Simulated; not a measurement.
# Au(111) / 2 layers Al(111) / Au(111): conductance against the span of the transmission's k-mesh

Aim: how far does the span of the transmission's k-mesh move the conductance of Au(111) / 2 layers Al(111) / Au(111), and what does each rung cost?

Calculated with an electronic-structure code; plane-wave DFT, PBE, PAW files; ballistic transport by layer matching (Landauer), zero bias.

Report form: the programs' logs are mostly left out.

### Step 1. Set-up

The cell holds 12 atoms: 10 Au and 2 Al. Cell: a = 2.884 Å, b = 2.884 Å, c = 28.151 Å, α = 90.0°, β = 90.0°, γ = 120.0°. It derives from Au and Al. Regions: lead, 10 atoms (10 Au); films, 2 atoms (2 Al). The structure is stacked along c, and the current runs across the ab planes.

Coordinates:

```cif
data_structure
_symmetry_space_group_name_H-M 'P 1'
_symmetry_Int_Tables_number 1
_cell_length_a 2.8838
_cell_length_b 2.8838
_cell_length_c 28.1508
_cell_angle_alpha 90.000
_cell_angle_beta 90.000
_cell_angle_gamma 120.000
_cell_volume 202.74
loop_
_atom_site_label
_atom_site_type_symbol
_atom_site_fract_x
_atom_site_fract_y
_atom_site_fract_z
_atom_site_occupancy
Au1 Au 0.00000 0.00000 0.04182 1
Au2 Au 0.33333 0.66667 0.12546 1
Au3 Au 0.66667 0.33333 0.20910 1
Au4 Au 0.00000 0.00000 0.29275 1
Al5 Al 0.33333 0.66667 0.37546 1
Al6 Al 0.66667 0.33333 0.45725 1
Au7 Au 0.00000 0.00000 0.53997 1
Au8 Au 0.33333 0.66667 0.62361 1
Au9 Au 0.66667 0.33333 0.70725 1
Au10 Au 0.00000 0.00000 0.79090 1
Au11 Au 0.33333 0.66667 0.87454 1
Au12 Au 0.66667 0.33333 0.95818 1
```

### Step 2. Rung 1

This rung of a ladder sets the span of the transmission's k-mesh to 10 Å, coarser than advised. Energies from -0.27 to 0.27 eV in steps of 0.036 eV cover the slope of the Fermi function at 300 K, so the program can form a conductance.

input.yaml reads:

```yaml
crystal:
  lattice:
    - [2.8837582304, 0.0, 0.0]
    - [-1.4418791152, 2.4974078859, 0.0]
    - [0.0, 0.0, 28.1508287041]
  atoms:
    - { symbol: Au, position: [0.0, 0.0, 0.0418207712] }
    - { symbol: Au, position: [0.3333333333, 0.6666666667, 0.1254623137] }
    - { symbol: Au, position: [0.6666666667, 0.3333333333, 0.2091038562] }
    - { symbol: Au, position: [0.0, 0.0, 0.2927453987] }
    - { symbol: Al, position: [0.3333333333, 0.6666666667, 0.3754623137] }
    - { symbol: Al, position: [0.6666666667, 0.3333333333, 0.4572546013] }
    - { symbol: Au, position: [0.0, 0.0, 0.5399715163] }
    - { symbol: Au, position: [0.3333333333, 0.6666666667, 0.6236130588] }
    - { symbol: Au, position: [0.6666666667, 0.3333333333, 0.7072546013] }
    - { symbol: Au, position: [0.0, 0.0, 0.7908961438] }
    - { symbol: Au, position: [0.3333333333, 0.6666666667, 0.8745376863] }
    - { symbol: Au, position: [0.6666666667, 0.3333333333, 0.9581792288] }
kpoints:
  mp_grid: { grid: [13, 13, 1] }
hamiltonian:
  xc: pbe
scf:
  occupations: { method: fermi_dirac, width: 0.1 }
output:
  transmission: { leads: [[0, 1]], kmesh: [6, 6], e_range: [-0.27, 0.27], de: 0.036 }
```

Started as:

```bash
$ dft run input.yaml --threads 4 --pin off --max-ram 8192MiB --backend cpu --events-out ev --progress --plain --runs-dir out
```

The job ended after 9.5 s (4 threads of Intel Xeon Platinum 8259CL at 2.50GHz (Skylake/Cascade Lake), shared host; peak memory 0.95 GiB).

The run finished; it serves as a test, and its numbers are not taken as the result.

### Step 3. Rung 2

This rung of a ladder sets the span of the transmission's k-mesh to 20 Å, coarser than advised.

Changes to input.yaml since step 2:

```diff
@@ -25,2 +25,6 @@
 output:
-  transmission: { leads: [[0, 1]], kmesh: [6, 6], e_range: [-0.27, 0.27], de: 0.036 }
+  transmission:
+    leads: [[0, 1]]
+    kmesh: [10, 10]
+    e_range: [-0.27, 0.27]
+    de: 0.036
```

Wall time 12 s (4 threads); peak memory 0.95 GiB.

The run finished; it serves as a test, and its numbers are not taken as the result.

### Step 4. Rung 3

This rung of a ladder sets the span of the transmission's k-mesh to 35 Å.

Changes to input.yaml since step 3:

```diff
@@ -27,3 +27,3 @@
     leads: [[0, 1]]
-    kmesh: [10, 10]
+    kmesh: [16, 16]
     e_range: [-0.27, 0.27]
```

Run time: 17 s. Hardware: 4 threads; peak memory 0.96 GiB.

Numbers from this step:

```
free energy                                                                : -132568.5178 eV
energy at zero smearing                                                    : -132568.4635 eV
Fermi energy                                                               : 18.79 eV
cell area                                                                  : 7.202 Å²
step of the lead's potential                                               : 1.7 meV
ballistic conductance of the lead                                          : 8.70e14 S/m²
estimated errors of the lead's conductance                                 : 0, 9.8, 0 % (band edges, k-mesh, distance from neutral)
lead conductance per cell                                                  : 0.8086 G₀
conductance of the junction                                                : 7.71e14 S/m²
junction conductance per cell                                              : 0.7163 G₀
estimated errors of the junction's conductance                             : 0.1, 0, 9.2, 0.1, 0.6 % (energy step, band edges, k-mesh, leads' steps, distance from neutral)
area resistance that the stack adds (contact term taken off, spin by spin) : 0.1480 fΩ m²
```

Per spin. Table of transmission, zone mean by energy, zero at the Fermi level:

```tsv
energy (eV)	transmission, zone mean
-0.270	0.737
-0.234	0.731
-0.198	0.721
-0.162	0.714
-0.126	0.712
-0.090	0.711
-0.054	0.711
-0.018	0.712
0.018	0.718
0.054	0.725
0.090	0.728
0.126	0.728
0.162	0.727
0.198	0.724
0.234	0.721
0.270	0.717
```

The lead's potential steps by 1.7 meV from period to period, small in itself. The program estimates the junction's conductance to 9.2 % from the k-mesh, 0.6 % from the leads' distance from neutral and 0.1 % from their steps.

### Step 5. Rung 4

This rung of a ladder sets the span of the transmission's k-mesh to 60 Å.

Changes to input.yaml since step 4:

```diff
@@ -27,3 +27,3 @@
     leads: [[0, 1]]
-    kmesh: [16, 16]
+    kmesh: [26, 26]
     e_range: [-0.27, 0.27]
```

Wall time 27 s (4 threads); peak memory 0.96 GiB; 1.7 min of CPU time.

This step gave:

```
ballistic conductance of the lead                                          : 8.45e14 S/m²
estimated errors of the lead's conductance                                 : 0, 4.6, 0 % (band edges, k-mesh, distance from neutral)
lead conductance per cell                                                  : 0.7859 G₀
conductance of the junction                                                : 7.72e14 S/m²
junction conductance per cell                                              : 0.7174 G₀
estimated errors of the junction's conductance                             : 0, 0, 4.2, 0, 0.1 % (energy step, band edges, k-mesh, leads' steps, distance from neutral)
area resistance that the stack adds (contact term taken off, spin by spin) : 0.1128 fΩ m²
```

The conductance of the junction is 7.7e14 S/m², 0.15 % over the 7.7e14 S/m² of the last finished run, within the error estimates, leads' steps apart, of 9.2 and 4.2 %.

### Step 6. Rung 5

This rung of a ladder sets the span of the transmission's k-mesh to 100 Å.

Changes to input.yaml since step 5:

```diff
@@ -27,3 +27,3 @@
     leads: [[0, 1]]
-    kmesh: [26, 26]
+    kmesh: [42, 42]
     e_range: [-0.27, 0.27]
```

Run time: 57 s. Hardware: 4 threads; peak memory 0.96 GiB; 3.5 min of CPU time.

Numbers from this step:

```yaml
ballistic_conductance_of_the_lead: 8.61e14 S/m²
estimated_errors_of_the_lead_s_conductance: 0, 1.4, 0.9 % (band edges, k-mesh, distance from neutral)
lead_conductance_per_cell: 0.8006 G₀
conductance_of_the_junction: 7.69e14 S/m²
junction_conductance_per_cell: 0.7150 G₀
estimated_errors_of_the_junction_s_conductance: 0, 0, 1.7, 0.2, 0.5 % (energy step, band edges, k-mesh, leads' steps, distance from neutral)
area_resistance_that_the_stack_adds_contact_term_taken_off_spin_by_spin: 0.1389 fΩ m²
```

The conductance of the junction is 7.7e14 S/m², 0.34 % under the 7.7e14 S/m² of the last finished run, within the error estimates, leads' steps apart, of 4.2 and 1.7 %.

### Step 7. Rung 6

This rung of a ladder sets the span of the transmission's k-mesh to 150 Å.

Changes to input.yaml since step 6:

```diff
@@ -27,3 +27,3 @@
     leads: [[0, 1]]
-    kmesh: [42, 42]
+    kmesh: [62, 62]
     e_range: [-0.27, 0.27]
```

The job ended after 1.8 min (4 threads; peak memory 0.96 GiB; 6.6 min of CPU time).

Numbers from this step:

```
ballistic conductance of the lead                                          : 8.62e14 S/m²
estimated errors of the lead's conductance                                 : 0, 1.3, 0.1 % (band edges, k-mesh, distance from neutral)
lead conductance per cell                                                  : 0.8013 G₀
conductance of the junction                                                : 7.76e14 S/m²
junction conductance per cell                                              : 0.7209 G₀
estimated errors of the junction's conductance                             : 0.1, 0, 1, 0.1, 0.1 % (energy step, band edges, k-mesh, leads' steps, distance from neutral)
area resistance that the stack adds (contact term taken off, spin by spin) : 0.1293 fΩ m²
```

Per spin. Table of transmission, zone mean by energy, zero at the Fermi level:

```tsv
energy (eV)	transmission, zone mean
-0.270	0.701
-0.234	0.704
-0.198	0.704
-0.162	0.704
-0.126	0.706
-0.090	0.716
-0.054	0.722
-0.018	0.722
0.018	0.721
0.054	0.721
0.090	0.720
0.126	0.718
0.162	0.720
0.198	0.728
0.234	0.728
0.270	0.726
```

The conductance of the junction is 7.8e14 S/m², 0.82 % over the 7.7e14 S/m² of the last finished run, within the error estimates, leads' steps apart, of 1.7 and 1 %.

### Step 8. The ladder

Times are for 4 threads of Intel Xeon Platinum 8259CL at 2.50GHz (Skylake/Cascade Lake), shared host. The series side by side:

```tsv
no.	rung (Å)	conductance of the junction (S/m²)	area resistance that the stack adds (contact term taken off, spin by spin) (fΩ m²)	time	memory (GiB)
1	35	7.71e14	0.1480	17 s	0.96
2	60	7.72e14	0.1128	27 s	0.96
3	100	7.69e14	0.1389	57 s	0.96
4	150	7.76e14	0.1293	1.8 min	0.96
```

The runs together. Transmission, zone mean against energy, zero at the Fermi level:

```tsv
energy (eV)	35	60	100	150
-0.270	0.737	0.718	0.707	0.701
-0.234	0.731	0.720	0.708	0.704
-0.198	0.721	0.719	0.708	0.704
-0.162	0.714	0.719	0.709	0.704
-0.126	0.712	0.719	0.709	0.706
-0.090	0.711	0.719	0.709	0.716
-0.054	0.711	0.719	0.708	0.722
-0.018	0.712	0.718	0.708	0.722
0.018	0.718	0.717	0.719	0.721
0.054	0.725	0.715	0.731	0.721
0.090	0.728	0.713	0.733	0.720
0.126	0.728	0.711	0.732	0.718
0.162	0.727	0.711	0.729	0.720
0.198	0.724	0.711	0.727	0.728
0.234	0.721	0.708	0.723	0.728
0.270	0.717	0.719	0.720	0.726
```

### Step 9. Results

```
conductance, span of the transmission's k-mesh 35  : 0.7707×10¹⁵ S/m²
conductance, span of the transmission's k-mesh 60  : 0.7718×10¹⁵ S/m²
conductance, span of the transmission's k-mesh 100 : 0.7692×10¹⁵ S/m²
conductance, span of the transmission's k-mesh 150 : 0.7755×10¹⁵ S/m²
```

In words: Over the ladder the conductance spans 21 %. Distance from the last rung (150, 1.8 min): 10: 20 % in 9.5 s; 20: 2.0 % in 12 s; 35: 0.63 % in 17 s; 60: 0.48 % in 27 s; 100: 0.81 % in 57 s. From 35 on, every rung lies within 2 % of the last, at 15 % of its time. The area resistance, a difference of two terms and so more sensitive, spans 0.113 to 0.148 fΩ m² over the rungs at advised settings. The last rung is a reference, not a proven limit, and errors from the settings that all rungs share don't show in this ladder. Spin-orbit coupling is left out, which matters for Au. Among the rungs at advised settings, the program's error estimates for the conductances, leads' steps apart, run from 1 to 9.2 %. Al(111) is stretched by 0.75 % in plane to fit Au(111), at its own atomic volume.

[Logs are printed without paths, hosts, clocks, repeated set-up lines and the standing remarks that a program may print on its own settings, such as how far it seeks lower states.]

[Hosts, paths, dates, database ids (printed as entryN), source tags and the programs' standing remarks are cut or masked in the printed files.]
